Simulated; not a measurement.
# (SrO)1(LiCl)3 [001] superlattice, started as rocksalt type: phonon inputs changed

Which inputs matter for the phonons of (SrO)1(LiCl)3 [001] superlattice, started as rocksalt type, and which break the run?

Method: DFT PBEsol, scalar-relativistic, plane waves, PAW.

The structure was built from a prototype and need not be the compound's stable phase.

### 1. The structure

Symmetry: P4/mmm, No. 123, tetragonal system. Conventional cell: a = 3.543 Å, b = 3.543 Å, c = 10.716 Å, α = 90.00°, β = 90.00°, γ = 90.00°. Nearest to Cl lie 5 Li at 2.55 to 2.56 Å and 1 Sr at 2.80 Å. Nearest to Cl lie 6 Li at 2.51 to 3.01 Å. Nearest to Li lie 1 O at 2.35 Å and 5 Cl at 2.55 to 3.01 Å. Nearest to Li lie 6 Cl at 2.51 to 2.56 Å. Nearest to O lie 2 Li at 2.35 Å and 4 Sr at 2.51 Å. Nearest to Sr lie 4 O at 2.51 Å and 2 Cl at 2.80 Å. Farther neighbours and most contacts between anions are not listed.

### 2. Modes at Γ

The cell comes from relaxations at this level that are not shown. The zone centre is the only wavevector solved here; it holds the modes that light can see, as far as symmetry allows. The response to a homogeneous field gives the Born charges and the dielectric tensor, and its change with displacement the Raman tensors.

Input file input.yaml:

```yaml
crystal:
  lattice:
    - [2.5053982963, 2.5053982963, 0.0]
    - [-2.5053982963, 2.5053982963, 0.0]
    - [0.0, 0.0, 10.7162959722]
  atoms:
    - { symbol: Cl, position: [0.0, 0.0, 0.2610559692] }
    - { symbol: Cl, position: [0.5, 0.5, 0.5] }
    - { symbol: Cl, position: [0.0, 0.0, 0.7389440308] }
    - { symbol: Li, position: [0.5, 0.5, 0.2192996068] }
    - { symbol: Li, position: [0.0, 0.0, 0.5] }
    - { symbol: Li, position: [0.5, 0.5, 0.7807003932] }
    - { symbol: O, position: [0.5, 0.5, 0.0] }
    - { symbol: Sr, position: [0.0, 0.0, 0.0] }
kpoints:
  mp_grid: { grid: [8, 8, 2] }
hamiltonian:
  xc: pbesol
scf:
  occupations: { method: fixed }
output:
  eigenvalues: true
phonons:
  method: dfpt
  dielectric: true
  rigid_motions: translations
  raman: true
```

Command:

```
> dft run input.yaml --threads 8 --pin off --max-ram 14336MiB --backend cpu --events-out ev --progress --plain --runs-dir out
```

Numbers of over 12 decimals in the logs are rounded to 6 here.

Output:

```text
Engine: dft, aarch64-unknown-linux-gnu
Pseudopotentials: kind: paw
Pseudopotential: Cl, paw, valence charge 7, recommended cutoff 420 eV (normal), Cl.paw
Pseudopotential: Li, paw, valence charge 3, recommended cutoff 420 eV (normal), Li.paw
Pseudopotential: O, paw, valence charge 6, recommended cutoff 420 eV (normal), O.paw
Pseudopotential: Sr, paw, valence charge 10, recommended cutoff 420 eV (normal), Sr.paw
Functional definition: PBEsol
  exchange = pbesol_x
  correlation = pbesol_c
Crystal: 8 atoms, lattice volume = 134.533 Å³
Basis set: ecut = 420 eV, 2631 PW (Γ), exchange–correlation on 48×48×144 points (8 copies of the dense FFT grid, shifted against one another)
Bands: 31, of which v1, the nominal top of the filled ones, is band 23 counted from 1 (22 counted from 0)
Symmetry: 16 space group operations
k-points: 42 of 128 (irreducible under 2 space group operations, time reversal used)
Non-local potential: Cl, projectors of the file, l = 0: 2, l = 1: 2, l = 2: 2
Non-local potential: Li, projectors of the file, l = 0: 3, l = 1: 2, l = 2: 1
Non-local potential: O, projectors of the file, l = 0: 2, l = 1: 2, l = 2: 1
Non-local potential: Sr, projectors of the file, l = 0: 3, l = 1: 2, l = 2: 2
PAW form: soft (Blöchl's): semilocal exchange-correlation on the pseudo side does not see the compensation charge
PAW frozen core: Cl, regenerated for the run's functional, and the local potential with it (the file was generated under x = pbe(κ = 0.804, μ = 0.219515), c = pbe(β = 0.066725))
PAW frozen core: O, regenerated for the run's functional, and the local potential with it (the file was generated under x = pbe(κ = 0.804, μ = 0.219515), c = pbe(β = 0.066725))
PAW frozen core: Sr, regenerated for the run's functional, and the local potential with it (the file was generated under x = pbe(κ = 0.804, μ = 0.219515), c = pbe(β = 0.066725))
PAW one-centre angular grid: Cl, 110 points (default); XC on 64 Gauss nodes
PAW one-centre angular grid: Li, 110 points (default); XC on 64 Gauss nodes
PAW one-centre angular grid: O, 110 points (default); XC on 64 Gauss nodes
PAW one-centre angular grid: Sr, 110 points (default); XC on 64 Gauss nodes
Initial density: superposition of atomic densities (neutral atoms: chi_scale 0, normalization atom), corrected by the library's trained network
Initial wavefunctions: pseudopotential atomic-orbital guess
Functional: x = pbesol(κ = 0.804, μ = 0.123457), c = pbesol(β = 0.046)
SCF iter   1: F=—  HF=-7858.107816 eV  |F-HF|=—  |Δ(HF+E_count)|=         —  Δρ=7.60e-3  dr2=8.87e-2  ethr=1.77e-3  ⟨swp⟩=5.6  Hψ=5893  notcnv=0  defer=201
preconditioner: auto → Resta (q_TF=auto, 2.281 Å⁻¹)  ε∞=3.2  [insulator: Δε(μ)=3.961 eV  Ē_g=13.402 eV  n_scr=26 (ndim 8)  ℏωp=19.7 eV  f_vac=0.000  ε∞_Penn≈3.2]
SCF iter   2: F=—  HF=-7858.086410 eV  |F-HF|=—  |Δ(HF+E_count)|=   2.14e-2  Δρ=3.43e-3  dr2=1.68e-2  ethr=1.93e-4  ⟨swp⟩=2.7  Hψ=2573  notcnv=0  defer=251
SCF iter   3: F=—  HF=-7858.082955 eV  |F-HF|=—  |Δ(HF+E_count)|=   3.45e-3  Δρ=1.17e-3  dr2=2.85e-3  ethr=3.64e-5  ⟨swp⟩=2.4  Hψ=1908  notcnv=0  defer=252
SCF iter   4: F=—  HF=-7858.082382 eV  |F-HF|=—  |Δ(HF+E_count)|=   5.73e-4  Δρ=4.74e-4  dr2=5.63e-4  ethr=6.19e-6  ⟨swp⟩=2.7  Hψ=1565  notcnv=0  defer=252
SCF iter   5: F=—  HF=-7858.082285 eV  |F-HF|=—  |Δ(HF+E_count)|=   9.75e-5  Δρ=9.63e-5  dr2=2.23e-5  ethr=1.22e-6  ⟨swp⟩=2.7  Hψ=1745  notcnv=0  defer=250
SCF iter   6: F=—  HF=-7858.082280 eV  |F-HF|=—  |Δ(HF+E_count)|=   4.15e-6  Δρ=2.01e-5  dr2=5.86e-7  ethr=4.85e-8  ⟨swp⟩=2.0  Hψ=2285  notcnv=0  defer=223
SCF iter   7: F=—  HF=-7858.082284 eV  |F-HF|=—  |Δ(HF+E_count)|=   3.55e-6  Δρ=4.37e-6  dr2=2.67e-8  ethr=1.27e-9  ⟨swp⟩=2.0  Hψ=1802  notcnv=0  defer=192
SCF iter   8: F=—  HF=-7858.082284 eV  |F-HF|=—  |Δ(HF+E_count)|=   1.31e-8  Δρ=6.25e-7  dr2=7.25e-10  ethr=5.81e-11  ⟨swp⟩=2.0  Hψ=1876  notcnv=0  defer=192
SCF iter   9: F=-7858.082284 eV  HF=-7858.082284 eV  |F-HF|=3.64e-12  |Δ(HF+E_count)|=  2.20e-10  Δρ=1.53e-7  dr2=4.03e-11  ethr=1.00e-12  ⟨swp⟩=17.1  Hψ=10669  notcnv=0
SCF 1 converged in 9 iterations: F = -7858.082284 eV  dr2 = 4.03e-11
  greatest PAW one-centre occupation: 0.999 electrons in one spin orbital (limit 2), on the Li atom at site 4 (counted from 0), in its partial waves of l = 0
DFPT response loops at Γ: preconditioner auto → Resta (q_TF=auto, 2.281 Å⁻¹)  ε∞=3.8 (no band partly filled); β = 1.00, the filter's whole step (`scf.mixing.beta` (0.50) is not read by the response loops at its default; to damp them type it under 1.00, their step now; it binds the ground state too); Broyden in place of MSR1
── the response to a field inside a basis, on 8×8×4 k-points: an SCF that follows is theirs, and a resumed run solves both again ──
Bands: 24, of which v1, the nominal top of the filled ones, is band 23 counted from 1 (22 counted from 0)
k-points: 20 of 256
Initial density: handed on by an earlier stage of this run
Initial wavefunctions: pseudopotential atomic-orbital guess (no wavefunctions were taken with the density)
Eigensolver: Dense (20 Hₖ)
SCF iter   1: F=—  HF=-7858.058850 eV  |F-HF|=—  |Δ(HF+E_count)|=         —  Δρ=2.65e-4  dr2=2.04e-5  ethr=1.00e-1
preconditioner: auto → Resta (q_TF=auto, 2.281 Å⁻¹)  ε∞=3.8  [insulator: Δε(μ)=4.421 eV  Ē_g=11.898 eV  n_scr=26 (ndim 8)  ℏωp=19.7 eV  f_vac=0.000  ε∞_Penn≈3.8]
SCF iter   2: F=—  HF=-7858.058857 eV  |F-HF|=—  |Δ(HF+E_count)|=   6.53e-6  Δρ=1.25e-4  dr2=8.06e-6  ethr=4.44e-8
SCF iter   3: F=—  HF=-7858.058859 eV  |F-HF|=—  |Δ(HF+E_count)|=   2.15e-6  Δρ=6.63e-5  dr2=1.47e-6  ethr=1.75e-8
SCF iter   4: F=—  HF=-7858.058860 eV  |F-HF|=—  |Δ(HF+E_count)|=   6.49e-7  Δρ=4.16e-6  dr2=2.17e-8  ethr=3.19e-9
SCF iter   5: F=—  HF=-7858.058860 eV  |F-HF|=—  |Δ(HF+E_count)|=   5.73e-9  Δρ=1.11e-6  dr2=1.47e-9  ethr=4.72e-11
SCF iter   6: F=-7858.058860 eV  HF=-7858.058860 eV  |F-HF|=2.36e-11  |Δ(HF+E_count)|=  9.26e-10  Δρ=1.59e-7  dr2=3.22e-11  ethr=3.20e-12
SCF 1 converged in 6 iterations: F = -7858.058860 eV  dr2 = 3.22e-11
DFPT response loops at Γ: preconditioner auto → Resta (q_TF=auto, 2.281 Å⁻¹)  ε∞=3.7 (no band partly filled); β = 1.00, the filter's whole step (`scf.mixing.beta` (0.50) is not read by the response loops at its default; to damp them type it under 1.00, their step now; it binds the ground state too); Broyden in place of MSR1
DFPT response loops at Γ: mixed as the last ones told, above
SCF converged after 9 iterations
Free energy (F): -7858.082284 eV
Harris-Foulkes:  -7858.082284 eV  (|F-HF|=3.64e-12)
Internal energy: -7858.082284 eV  (E = F + TS)
E sigma→0 (E₀):  -7858.082284 eV
Fermi energy:    4.334763 eV
[...]
ASR residual per site (eV/Å²): 3.54e-4 3.62e-4 3.54e-4 5.02e-4 1.69e-3 5.02e-4 2.51e-4 1.27e-4
  Γ frequencies (cm⁻¹): -184.49 0.00 0.00 0.00 68.10 68.10 89.20 89.20 107.58 107.58 108.75 125.93 221.61 221.61 233.62 233.62 244.78 251.08 251.08 251.68 273.32 285.70 285.70 312.23
  ε∞ (high-frequency dielectric tensor):
        3.262519    -0.000000     0.000000
       -0.000000     3.262519     0.000000
        0.000000     0.000000     3.256059
  softest optical mode at Γ: -184.49 cm⁻¹; the repairs (sum rule, projections) moved no ω² at Γ by more than (8.49 cm⁻¹)²
  Born effective charges Z* (e; rows j = field, columns β = displacement):
    site 0:
        -1.11385   -0.00000   -0.00000
        -0.00000   -1.11385    0.00000
        -0.00000    0.00000   -1.24200
    site 1:
        -1.24726    0.00000    0.00000
        -0.00000   -1.24726   -0.00000
         0.00000    0.00000   -1.19276
    site 2:
        -1.11385    0.00000    0.00000
        -0.00000   -1.11385    0.00000
         0.00000   -0.00000   -1.24200
    site 3:
         1.17504   -0.00000    0.00000
         0.00000    1.17504   -0.00000
        -0.00000    0.00000    1.09846
    site 4:
         1.18732   -0.00000    0.00000
         0.00000    1.18732   -0.00000
         0.00000    0.00000    1.22326
    site 5:
         1.17504   -0.00000    0.00000
         0.00000    1.17504   -0.00000
         0.00000   -0.00000    1.09846
    site 6:
        -2.57405   -0.00000    0.00000
         0.00000   -2.57405   -0.00000
         0.00000    0.00000   -1.76279
    site 7:
         2.51162   -0.00000    0.00000
         0.00000    2.51162   -0.00000
         0.00000    0.00000    2.01937
  Z* charge neutrality: 6.592e-3 e pre-enforcement
  solved inside a basis spanned on kpoints, on 8×8×4 k-points: ε∞ is read to err by 9.6e-3, Z* by 1.2e-2 e (field_mesh: kpoints solves on kpoints); Z* is corrected for what the basis lacks
  Raman tensors (in the event stream and the table raman_tensors.tsv): an entry may err by 2.4e-2 Å², one of the second-order susceptibility by 1.9e-19 pm/V (basis, points and sum rule); their sum over the sites missed zero by 2.220e-16 Å² ahead of its enforcement
  optical modes at Γ without the LO–TO term, one row a degenerate level:
      ω (cm⁻¹)  modes    IR ((D/Å)²/amu)  static Raman (Å⁴/amu)  depolarisation
       -184.49      1            15.2193                 0.0000               —
         68.10      2             1.3418                 0.0000               —
         89.20      2             0.0000                 1.3059           0.750
        107.58      2             1.8929                 0.0000               —
        108.75      1             0.0028                 0.0000               —
        125.93      1             0.0000                 4.3207           0.011
        221.61      2            11.4671                 0.0000               —
        233.62      2             0.3190                 0.0000               —
        244.78      1             6.0058                 0.0000               —
        251.08      2             0.0000                 0.3563           0.750
        251.68      1             0.0926                 0.0000               —
        273.32      1             0.0000                 1.4939           0.026
        285.70      2            40.3970                 0.0000               —
        312.23      1             0.1646                 0.0000               —
  optical modes at Γ + LO–TO along q̂ = [1.0000, 0.0000, 0.0000]:
      ω (cm⁻¹)  modes    IR ((D/Å)²/amu)  static Raman (Å⁴/amu)  depolarisation
       -184.49      1            15.2193                 0.0000               —
         68.10      1             0.6709                 0.0000               —
         74.29      1             0.0471                 0.0000               —
         89.20      2             0.0000                 1.3059           0.750
        107.58      1             0.9465                 0.0000               —
        108.75      1             0.0028                 0.0000               —
        114.84      1             0.1112                 0.0000               —
        125.93      1             0.0000                 4.3207           0.011
        221.61      1             5.7336                 0.0000               —
        232.37      1             0.0577                 0.0000               —
        233.62      1             0.1595                 0.0000               —
        236.51      1             0.1756                 0.0000               —
        244.78      1             6.0058                 0.0000               —
        251.08      2             0.0000                 0.3563           0.750
        251.68      1             0.0926                 0.0000               —
        273.32      1             0.0000                 1.4939           0.026
        285.70      1            20.1985                 0.0000               —
        312.23      1             0.1646                 0.0000               —
        455.56      1            27.3173                 0.0000               —
  optical modes at Γ + LO–TO along q̂ = [0.0000, 1.0000, 0.0000]:
      ω (cm⁻¹)  modes    IR ((D/Å)²/amu)  static Raman (Å⁴/amu)  depolarisation
       -184.49      1            15.2193                 0.0000               —
         68.10      1             0.6709                 0.0000               —
         74.29      1             0.0471                 0.0000               —
         89.20      2             0.0000                 1.3059           0.750
        107.58      1             0.9465                 0.0000               —
        108.75      1             0.0028                 0.0000               —
        114.84      1             0.1112                 0.0000               —
        125.93      1             0.0000                 4.3207           0.011
        221.61      1             5.7336                 0.0000               —
        232.37      1             0.0577                 0.0000               —
        233.62      1             0.1595                 0.0000               —
        236.51      1             0.1756                 0.0000               —
        244.78      1             6.0058                 0.0000               —
        251.08      2             0.0000                 0.3563           0.750
        251.68      1             0.0926                 0.0000               —
        273.32      1             0.0000                 1.4939           0.026
        285.70      1            20.1985                 0.0000               —
        312.23      1             0.1646                 0.0000               —
        455.56      1            27.3173                 0.0000               —
  optical modes at Γ + LO–TO along q̂ = [0.0000, 0.0000, 1.0000]:
      ω (cm⁻¹)  modes    IR ((D/Å)²/amu)  static Raman (Å⁴/amu)  depolarisation
         68.10      2             1.3418                 0.0000               —
         89.20      2             0.0000                 1.3059           0.750
        105.72      1             2.5281                 0.0000               —
        107.58      2             1.8929                 0.0000               —
        110.73      1             1.7170                 0.0000               —
        125.93      1             0.0000                 4.3207           0.011
        221.61      2            11.4671                 0.0000               —
        233.62      2             0.3190                 0.0000               —
        251.08      2             0.0000                 0.3563           0.750
        251.57      1             0.0013                 0.0000               —
        273.32      1             0.0000                 1.4939           0.026
        285.70      2            40.3970                 0.0000               —
        309.07      1             0.8738                 0.0000               —
        347.70      1            16.3649                 0.0000               —
```

It took 2.6 min on 8 threads of Arm Neoverse V1, shared host; peak memory 2.8 GiB.

A gap read on the k-mesh alone can miss the band edges.

Numbers from this step:

| Property | Result |
| --- | --- |
| gap on the k-mesh | 4.171 eV |
| volume per atom | 16.82 Å³ |
| sum-rule residual before enforcement | 0.001690 eV/Å² |
| miss of the charge sum rule | 0.006592 e |
| estimated error of the dielectric tensor | 0.009558 |
| estimated error of the Born charges | 0.01206 e |
| point group | 4/mmm |
| highest optical mode at the zone centre (no LO-TO term) | 312.2 cm⁻¹ |
| lowest optical zone-centre mode | -184.5 cm⁻¹ |
| mean high-frequency dielectric constant | 3.260 |
| largest Born charge (third of the trace) | 2.348 e |
| top of the zone-centre spectrum with the field | 455.6 cm⁻¹ |

Without the LO-TO term. Patterns of degenerate modes are one choice out of their space. The modes at Γ (shares of kinetic energy by element, %) (negative means imaginary):

```
mode  frequency (cm⁻¹)  symmetry  Cl %  Li %  O %  Sr %
   1            -184.5       A2u     7    69   24     0
   2               0.0  acoustic    46     9    7    38
   3               0.0  acoustic    46     9    7    38
   4               0.0  acoustic    46     9    7    38
   5              68.1        Eu    46     8    3    42
   6              68.1        Eu    46     8    3    42
   7              89.2        Eg    96     4    0     0
   8              89.2        Eg    96     4    0     0
   9             107.6        Eu    83    10    0     8
  10             107.6        Eu    83    10    0     8
  11             108.8       A2u    67     5    9    19
  12             125.9       A1g    35    65    0     0
  13             221.6        Eu    19    81    0     0
  14             221.6        Eu    19    81    0     0
  15             233.6        Eu     6    58   27    10
  16             233.6        Eu     6    58   27    10
  17             244.8       A2u    46    25    2    27
  18             251.1        Eg     4    96    0     0
  19             251.1        Eg     4    96    0     0
  20             251.7       A2u    31    47   22     0
  21             273.3       A1g    65    35    0     0
  22             285.7        Eu     0    35   63     2
  23             285.7        Eu     0    35   63     2
  24             312.2       A2u     3    45   37    15
```

Displacements in mode 1 (-184.5 cm⁻¹), the largest set to 1:
```
Cl1  0.00  0.00  0.01
Cl2  0.00  0.00 -0.20
Cl3  0.00  0.00  0.01
Li4  0.00  0.00  1.00
Li5  0.00  0.00  0.28
Li6  0.00  0.00  1.00
O7   0.00  0.00 -0.56
Sr8  0.00  0.00 -0.01
```

Displacements in mode 11 (108.8 cm⁻¹), the largest set to 1:
```
Cl1  0.00  0.00 -0.03
Cl2  0.00  0.00  1.00
Cl3  0.00  0.00 -0.03
Li4  0.00  0.00  0.06
Li5  0.00  0.00  0.64
Li6  0.00  0.00  0.06
O7   0.00  0.00 -0.54
Sr8  0.00  0.00 -0.34
```

Before it was imposed, the acoustic sum rule was missed by 0.0017 eV/Å² and the charge sum rule by 0.0066 e. Small misses are needed for a sound result but don't prove that mesh and cutoff are converged. The lowest optical mode is imaginary, 184.5i cm⁻¹, so the energy falls along it.

(Part 1 of 2 ends here.)

[Logs are printed without paths, hosts, clocks, repeated set-up lines and the standing remarks that a program may print on its own settings, such as how far it seeks lower states.]

[Hosts, paths, dates, database ids (printed as entryN), source tags and the programs' standing remarks are cut or masked in the printed files.]
